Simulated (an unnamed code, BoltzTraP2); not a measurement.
**Carriers in KLiI2 (invented, alpha-NaFeO2 type)**

Wanted: the gap, valleys, effective masses and constant-relaxation-time transport of KLiI2 (invented, alpha-NaFeO2 type).

Method: DFT PBE, scalar-relativistic, plane waves, PAW, in the unnamed code.

Report form: the programs' logs are mostly left out.

### Step 1. The starting structure

Symmetry: R-3m, No. 166, trigonal system. The conventional cell has a = 4.624 Å, b = 4.624 Å, c = 22.655 Å, α = 90.00°, β = 90.00°, γ = 120.00°. Nearest to Li lie 6 I at 3.27 Å. Nearest to K lie 6 I at 3.27 Å. Nearest to I lie 3 Li at 3.27 Å and 3 K at 3.27 Å. Farther neighbours and most contacts between anions are not listed.

Coordinates:

```cif
data_structure
_symmetry_space_group_name_H-M 'P 1'
_symmetry_Int_Tables_number 1
_cell_length_a 8.0098
_cell_length_b 8.0098
_cell_length_c 8.0098
_cell_angle_alpha 33.557
_cell_angle_beta 33.557
_cell_angle_gamma 33.557
_cell_volume 139.86
loop_
_atom_site_label
_atom_site_type_symbol
_atom_site_fract_x
_atom_site_fract_y
_atom_site_fract_z
_atom_site_occupancy
Li1 Li 0.00000 0.00000 0.00000 1
K2 K 0.50000 0.50000 0.50000 1
I3 I 0.25000 0.25000 0.25000 1
I4 I 0.75000 0.75000 0.75000 1
```

### Step 2. A first look on a coarse mesh

A cheap first run: it tells metal from semiconductor and sets the mesh and the occupations of what follows.

The input, input.yaml:

```yaml
crystal:
  lattice:
    - [2.312239, 1.334972, 7.551742]
    - [-2.312239, 1.334972, 7.551742]
    - [0.0, -2.669944, 7.551742]
  atoms:
    - { symbol: Li, position: [1.0, 0.0, 0.0] }
    - { symbol: K, position: [0.5, 0.5, 0.5] }
    - { symbol: I, position: [0.25, 0.25, 0.25] }
    - { symbol: I, position: [0.75, 0.75, 0.75] }
kpoints:
  mp_grid: { grid: [6, 6, 6] }
hamiltonian:
  xc: pbe
scf:
  occupations: { method: gaussian, width: 0.1 }
output:
  forces: true
  stress: true
  eigenvalues: true
```

On the command line:

```bash
> dft run input.yaml --threads 2 --pin off --max-ram 5120MiB --backend cpu --events-out ev --progress --plain --runs-dir out
```

Run time: 3 s. Hardware: 2 threads of Arm Neoverse V2, shared host; peak memory 0.42 GiB.

This step gave:

```yaml
free_energy: -16773.2323 eV
pressure: 1.429 GPa
energy_per_atom: -4193.3081 eV
volume_per_atom: 34.97 Å³
vbm_k: 0, 0, 0
cbm_k: 0, 0, 0
gap_on_the_ground_state_mesh: 3.949 eV
direct_gap_on_the_ground_state_mesh: 3.949 eV
```

Force by atom:

| atom | x (eV/Å) | y (eV/Å) | z (eV/Å) | size |
| --- | --- | --- | --- | --- |
| Li1 | 0.000 | 0.000 | 0.000 | 0.000 |
| K2 | 0.000 | 0.000 | 0.000 | 0.000 |
| I3 | 0.000 | 0.000 | 0.935 | 0.935 |
| I4 | 0.000 | 0.000 | -0.935 | 0.935 |

The cell starts compressed (1.4 GPa), and the mesh shows a gap of 3.95 eV.

### Step 3. Rough relaxation

The start is far from rest, so a rough relaxation on the coarse mesh comes first.

Edit input.yaml of step 2 so:

```diff
@@ -20 +20,6 @@
   eigenvalues: true
+relax:
+  adjacent_minimum: "off"
+  f_tol: 0.05
+  max_steps: 80
+  cell: { stress_tol: 0.5 }
```

Wall time 14 s (2 threads); peak memory 0.45 GiB; 28 s of CPU time.

The steps of the relaxation:

| step | energy less that of the first step (eV) | largest force component (eV/Å) | pressure (GPa) | volume (Å³) |
| --- | --- | --- | --- | --- |
| 1 | 0.0000 | 0.9353 | 1.43 | 139.86 |
| 2 | -0.2652 | 0.3379 | 0.43 | 141.93 |
| 3 | -0.3120 | 0.0247 | 0.16 | 142.63 |
| 4* | -0.3122 | 0.0244 | 0.16 | 142.63 |

Relaxation steps marked * repeat the geometry before them on a plane-wave basis chosen anew for their cell, so energy and pressure can jump there.

Forces are held to the 12 operations that the run works with; a distortion that breaks them can't arise in this run.

| conventional cell, symmetrised | before | after | change |
| --- | --- | --- | --- |
| a (Å) | 4.624 | 4.626 | +0.0 % |
| b (Å) | 4.624 | 4.626 | +0.0 % |
| c (Å) | 22.655 | 23.088 | +1.9 % |
| volume (Å³/atom) | 34.97 | 35.66 | +2.0 % |

The atoms that moved most (Å, as changes of fractional coordinates times the final cell):

| atom | dx | dy | dz | length |
| --- | --- | --- | --- | --- |
| I4 | 0.000 | 0.000 | -0.328 | 0.328 |
| I3 | 0.000 | 0.000 | 0.328 | 0.328 |

Final coordinates:

```xyz
4
Lattice="2.3130 1.3354 7.6960 -2.3130 1.3354 7.6960 0.0000 -2.6708 7.6960" Properties=species:S:1:pos:R:3 pbc="T T T"
Li    2.3130    1.3354    7.6960
K     0.0000    0.0000   11.5440
I     0.0000    0.0000    6.0995
I     0.0000    0.0000   16.9884
```

Numbers from this step:

| Quantity | Value |
| --- | --- |
| free energy | -16773.5445 eV |
| pressure | 0.1615 GPa |
| energy per atom | -4193.3861 eV |
| volume per atom | 35.66 Å³ |
| gap on the ground-state mesh | 3.804 eV |
| direct gap on the ground-state mesh | 3.804 eV |

The relaxation ends with a largest force component of 0.024 eV/Å and a pressure of 0.16 GPa.

### Step 4. Relaxation

Band edges move by tens of meV for each per cent of volume, so cell and ions are relaxed before anything is read from the bands.

The input, input.yaml:

```yaml
crystal:
  lattice:
    - [2.3129753282, 1.3353969284, 7.6959709743]
    - [-2.3129753282, 1.3353969284, 7.6959709743]
    - [0.0, -2.6707938568, 7.6959709743]
  atoms:
    - { symbol: Li, position: [1.0, 0.0, 0.0] }
    - { symbol: K, position: [0.5, 0.5, 0.5] }
    - { symbol: I, position: [0.2641851828, 0.2641851828, 0.2641851828] }
    - { symbol: I, position: [0.7358148172, 0.7358148172, 0.7358148172] }
kpoints:
  mp_grid: { grid: [6, 6, 6] }
hamiltonian:
  xc: pbe
scf:
  occupations: { method: gaussian, width: 0.02 }
output:
  forces: true
  stress: true
  eigenvalues: true
relax:
  adjacent_minimum: "off"
  f_tol: 0.005
  max_steps: 80
  cell: { stress_tol: 0.05 }
```

Elapsed: 18 s, on 2 threads; peak memory 0.46 GiB.

The steps of the relaxation:

| step | energy less that of the first step (eV) | largest force component (eV/Å) | pressure (GPa) | volume (Å³) |
| --- | --- | --- | --- | --- |
| 1 | 0.0000 | 0.0244 | 0.16 | 142.63 |
| 2 | -0.0024 | 0.0501 | 0.02 | 143.96 |
| 3 | -0.0036 | 0.0204 | 0.01 | 143.91 |
| 4 | -0.0040 | 0.0020 | -0.01 | 143.88 |
| 5* | -0.0041 | 0.0021 | -0.01 | 143.88 |

Relaxation steps marked * repeat the geometry before them on a plane-wave basis chosen anew for their cell, so energy and pressure can jump there.

The run keeps the 12 symmetry operations that it works with, so distortions that break them were not tested.

| conventional cell, symmetrised | before | after | change |
| --- | --- | --- | --- |
| a (Å) | 4.626 | 4.601 | -0.6 % |
| b (Å) | 4.626 | 4.601 | -0.6 % |
| c (Å) | 23.088 | 23.550 | +2.0 % |
| volume (Å³/atom) | 35.66 | 35.97 | +0.9 % |

The relaxed structure:

```cif
data_structure
_symmetry_space_group_name_H-M 'P 1'
_symmetry_Int_Tables_number 1
_cell_length_a 8.2871
_cell_length_b 8.2871
_cell_length_c 8.2871
_cell_angle_alpha 32.231
_cell_angle_beta 32.231
_cell_angle_gamma 32.231
_cell_volume 143.88
loop_
_atom_site_label
_atom_site_type_symbol
_atom_site_fract_x
_atom_site_fract_y
_atom_site_fract_z
_atom_site_occupancy
Li1 Li 0.00000 0.00000 0.00000 1
K2 K 0.50000 0.50000 0.50000 1
I3 I 0.26394 0.26394 0.26394 1
I4 I 0.73606 0.73606 0.73606 1
```

This step gave:

```
free energy                         : -16773.5485 eV
pressure                            : -0.008556 GPa
energy per atom                     : -4193.3871 eV
volume per atom                     : 35.97 Å³
gap on the ground-state mesh        : 3.798 eV
direct gap on the ground-state mesh : 3.798 eV
```

The relaxation ends with a largest force component of 0.0021 eV/Å and a pressure of -0.01 GPa. The value for the gap on the ground-state mesh stays at 3.80 eV, as in step 3 (changed since: smearing width 0.02 eV and other force threshold).

### Step 5. Tight relaxation

The runs that follow take small differences, which need a base closer to rest than an ordinary relaxation gives.

The input, input.yaml:

```yaml
crystal:
  lattice:
    - [2.3002526234, 1.3280514713, 7.8498766042]
    - [-2.3002526234, 1.3280514713, 7.8498766042]
    - [0.0, -2.6561029426, 7.8498766042]
  atoms:
    - { symbol: Li, position: [1.0, 0.0, 0.0] }
    - { symbol: K, position: [0.5, 0.5, 0.5] }
    - { symbol: I, position: [0.263937025, 0.263937025, 0.263937025] }
    - { symbol: I, position: [0.736062975, 0.736062975, 0.736062975] }
kpoints:
  mp_grid: { grid: [6, 6, 6] }
hamiltonian:
  xc: pbe
scf:
  occupations: { method: fixed }
output:
  forces: true
  stress: true
  eigenvalues: true
relax:
  adjacent_minimum: "off"
  f_tol: 0.001
  max_steps: 60
  cell: { stress_tol: 0.01 }
```

The job ended after 12 s (2 threads; peak memory 0.46 GiB; 23 s of CPU time).

Little changed from the start: no atom moved by 0.005 Å and no cell edge by 0.1 %.

This step gave:

```
free energy     : -16773.5486 eV
pressure        : -0.005268 GPa
volume per atom : 35.96 Å³
```

### Step 6. Band mesh and path

A mesh of 18×18×18 points at fixed density shows where the extrema lie and feeds the interpolation.

The input, input.yaml:

```yaml
crystal:
  lattice:
    - [2.2998741028, 1.3278329324, 7.8507068999]
    - [-2.2998741028, 1.3278329324, 7.8507068999]
    - [0.0, -2.6556658647, 7.8507068999]
  atoms:
    - { symbol: Li, position: [1.0, 0.0, 0.0] }
    - { symbol: K, position: [0.5, 0.5, 0.5] }
    - { symbol: I, position: [0.2639019645, 0.2639019645, 0.2639019645] }
    - { symbol: I, position: [0.7360980355, 0.7360980355, 0.7360980355] }
kpoints:
  mp_grid: { grid: [6, 6, 6] }
  band_path:
    path:
      - [[0.0, 0.0, 0.0], [0.5, 0.5, 0.5], [0.81426213, 0.18573787, 0.5]]
      - [[0.5, -0.18573787, 0.18573787], [0.5, 0.0, 0.0], [0.0, 0.0, 0.0], [0.34286893, -0.34286893, 0.0]]
      - [[0.65713107, 0.0, 0.34286893], [0.5, 0.0, 0.5], [0.0, 0.0, 0.0]]
    npoints: 8
hamiltonian:
  xc: pbe
scf:
  occupations: { method: gaussian, width: 0.01 }
  n_extra_bands: 10
output:
  eigenvalues: true
  boltztrap: { nscf_kmesh: [18, 18, 18] }
checkpoint:
  read: start.run
  write: ck
  compress: false
  write_wavefunctions: false
  write_every: 100000
```

Elapsed: 44 s, on 2 threads; peak memory 1.3 GiB.

Numbers from this step:

| Item | Value |
| --- | --- |
| free energy | -16773.5485 eV |

Electronic bands along the path, in eV, zero at the Fermi level of the run; v1 is the highest filled band, c1 the lowest empty one:

| point | v4 | v3 | v2 | v1 | c1 | c2 | c3 | c4 |
| --- | --- | --- | --- | --- | --- | --- | --- | --- |
| Γ | -2.19 | -1.93 | -1.90 | -1.90 | 1.90 | 3.03 | 4.28 | 4.89 |
| halfway | -2.16 | -2.16 | -1.94 | -1.94 | 2.35 | 3.02 | 4.08 | 4.66 |
| T | -2.09 | -2.09 | -2.01 | -2.01 | 2.87 | 3.16 | 3.66 | 4.52 |
| halfway | -2.76 | -2.28 | -2.23 | -2.20 | 3.32 | 4.03 | 4.12 | 4.23 |
| H2 | -3.37 | -2.94 | -2.33 | -2.29 | 3.64 | 3.93 | 4.66 | 4.87 |
| jump to H0 | -3.37 | -2.94 | -2.33 | -2.29 | 3.64 | 3.93 | 4.66 | 4.87 |
| halfway | -3.10 | -2.85 | -2.40 | -2.30 | 3.98 | 4.06 | 4.43 | 4.74 |
| L | -2.86 | -2.72 | -2.40 | -2.11 | 3.38 | 3.65 | 4.25 | 4.76 |
| halfway | -2.78 | -2.48 | -2.09 | -2.00 | 3.09 | 3.63 | 4.10 | 4.91 |
| Γ | -2.19 | -1.93 | -1.90 | -1.90 | 1.90 | 3.03 | 4.28 | 4.89 |
| halfway | -3.06 | -2.46 | -2.30 | -2.07 | 3.36 | 4.03 | 4.07 | 4.90 |
| S0 | -3.42 | -2.96 | -2.35 | -2.29 | 3.62 | 4.20 | 4.42 | 4.87 |
| jump to S2 | -3.42 | -2.96 | -2.35 | -2.29 | 3.62 | 4.20 | 4.42 | 4.87 |
| halfway | -3.01 | -2.68 | -2.27 | -2.24 | 3.19 | 3.59 | 3.72 | 4.88 |
| F | -2.68 | -2.58 | -2.28 | -2.15 | 3.00 | 3.14 | 3.20 | 5.21 |
| halfway | -2.66 | -2.49 | -2.09 | -1.99 | 2.87 | 3.53 | 4.28 | 4.94 |
| Γ | -2.19 | -1.93 | -1.90 | -1.90 | 1.90 | 3.03 | 4.28 | 4.89 |

On this path the gap is direct, 3.80 eV, with the valence top at Γ and the conduction bottom at Γ.

### Step 7. Search between mesh points

An extremum need not lie on a mesh point. Small steps around each candidate give slope and curvature, and a Newton step moves towards the true extremum.

input.yaml, the sections that differ from step 6:

```yaml
kpoints:
  mp_grid: { grid: [6, 6, 6] }
output:
  eigenvalues: true
  eigenstates:
    kpoints:
      - [0.055555556, 0.111111111, 0.111111111]
      - [0.071820836, 0.09484583, 0.111111111]
      - [0.06494632, 0.120501875, 0.092329582]
      - [0.111077705, 0.16663326, 0.16663326]
      - [0.073697119, 0.106250094, 0.097830565]
      - [0.060416573, 0.092969548, 0.124391657]
      - [0.106316934, 0.138869909, 0.150371199]
      - [0.027796758, 0.060349732, 0.071851023]
      - [0.101455917, 0.157011472, 0.137090653]
      - [0.02293574, 0.078491296, 0.058570477]
      - [0.039290275, 0.127376392, 0.111111111]
      - [0.046164791, 0.101720347, 0.12989264]
      - [3.3406e-05, 0.055588962, 0.055588962]
      - [0.037413992, 0.115972128, 0.124391657]
      - [0.050694538, 0.129252675, 0.097830565]
      - [0.004794177, 0.083352313, 0.071851023]
      - [0.083314353, 0.16187249, 0.150371199]
      - [0.009655194, 0.06521075, 0.085131569]
      - [0.088175371, 0.143730926, 0.163651746]
# crystal, hamiltonian, scf, checkpoint: as in step 6
```

Wall time 4.7 s (2 threads); peak memory 0.43 GiB; 9.1 s of CPU time.

### Step 8. Search between mesh points

input.yaml, the sections that differ from step 7:

```yaml
output:
  eigenvalues: true
  eigenstates:
    kpoints:
      - [0.023608973, 0.072741386, 0.072741386]
      - [0.029030733, 0.067319626, 0.072741386]
      - [0.026739227, 0.075871641, 0.066480876]
      - [0.042116356, 0.091248769, 0.091248769]
      - [0.029656161, 0.071121047, 0.068314537]
      - [0.025229312, 0.066694198, 0.077168235]
      - [0.040529432, 0.081994318, 0.085828082]
      - [0.01435604, 0.055820926, 0.05965469]
      - [0.038909093, 0.088041506, 0.081401233]
      - [0.012735701, 0.061868114, 0.055227841]
      - [0.018187212, 0.078163146, 0.072741386]
      - [0.020478718, 0.069611131, 0.079001895]
      - [0.00510159, 0.054234003, 0.054234003]
      - [0.017561785, 0.074361725, 0.077168235]
      - [0.021988634, 0.078788574, 0.068314537]
      - [0.006688513, 0.063488453, 0.05965469]
      - [0.032861905, 0.089661845, 0.085828082]
      - [0.008308852, 0.057441265, 0.064081539]
      - [0.034482244, 0.083614658, 0.090254931]
# crystal, kpoints, hamiltonian, scf, checkpoint: as in step 7
```

The job ended after 4.7 s (2 threads; peak memory 0.43 GiB; 9 s of CPU time).

### Step 9. Curvature at the band edges

Central differences along 13 directions give the curvature at each extremum. Two step lengths are used, which the caption names.

input.yaml, the sections that differ from step 8:

```yaml
output:
  eigenvalues: true
  eigenstates:
    kpoints:
      - [0.0, 0.0, 0.0]
      - [0.002928291, -0.002928291, 0.0]
      - [0.001690649, 0.001690649, -0.003381299]
      - [0.00999583, 0.00999583, 0.00999583]
      - [0.003266084, -0.000875145, -0.002390939]
      - [0.000875145, -0.003266084, 0.002390939]
      - [0.009138734, 0.004997505, 0.00706812]
      - [-0.004997505, -0.009138734, -0.00706812]
      [... 98 more points cut here ...]
# crystal, kpoints, hamiltonian, scf, checkpoint: as in step 8
```

Wall time 11 s (2 threads); peak memory 0.5 GiB.

This step gave:

* gap: 3.797 eV
* least direct gap at the extrema: 3.798 eV

Principal masses from central differences at 0.008 and 0.03 1/Å; none where several bands meet, where no mass tensor could be fitted or where the gap at the point is too small for a parabola; none for the valence maximum, since another band lies close below it and the curvature changes within a few kT or between the two step lengths. Band extrema:

| band | point | k1 | k2 | k3 | valleys in the zone | degeneracy | E - E_VBM (eV) | direct gap there (eV) | m1 (m_e) | m2 (m_e) | m3 (m_e) | DOS mass of one valley (m_e) | conductivity mass (m_e) | non-parabolicity (1/eV) |
| --- | --- | --- | --- | --- | --- | --- | --- | --- | --- | --- | --- | --- | --- | --- |
| conduction | Γ | 0 | 0 | 0 | 1 | 1 | 3.797 | 3.798 | 0.288 | 0.327 | 0.328 | 0.314 | 0.313 | - |
| valence | (0.03,0.08,0.08) | 0.0263 | 0.0771 | 0.0771 | 6 | 1 | 0 | 3.899 | - | - | - | - | - | - |

Cartesian directions of the cell. Directional masses, by row:

| band | point | branch from the edge | offset from the edge (eV) | m along 100 (m_e) | m along 010 (m_e) | m along 001 (m_e) | m along 110 (m_e) | m along 101 (m_e) | m along 011 (m_e) | m along 111 (m_e) |
| --- | --- | --- | --- | --- | --- | --- | --- | --- | --- | --- |
| conduction | Γ | 1 | 0 | 0.328 | 0.327 | 0.288 | 0.328 | 0.307 | 0.307 | 0.313 |
| valence | (0.03,0.08,0.08) | 1 | 0 | 2.48 | 1.26 | 3.28 | 4.16 | 2.11 | 1.61 | 2.55 |
| valence | (0.03,0.08,0.08) | 2 | 0.0367 | - | - | 2.01 | - | - | - | - |
| valence | (0.03,0.08,0.08) | 3 | 0.0823 | 0.363 | 0.522 | 0.525 | 0.327 | 0.314 | 0.415 | 0.28 |

The refined gap is 3.797 eV, within a few meV of the value on the ground-state mesh. Spin–orbit coupling is left out, and with these heavy atoms it can move the edges and change the masses.

[end of part 1 of 2]

[Launcher and loader lines and one remark on files are left out of these logs.]

[Logs are printed without paths, hosts, clocks, repeated set-up lines and the standing remarks that a program may print on its own settings, such as how far it seeks lower states.]

[Hosts, paths, dates, database ids (printed as entryN), source tags and the programs' standing remarks are cut or masked in the printed files.]
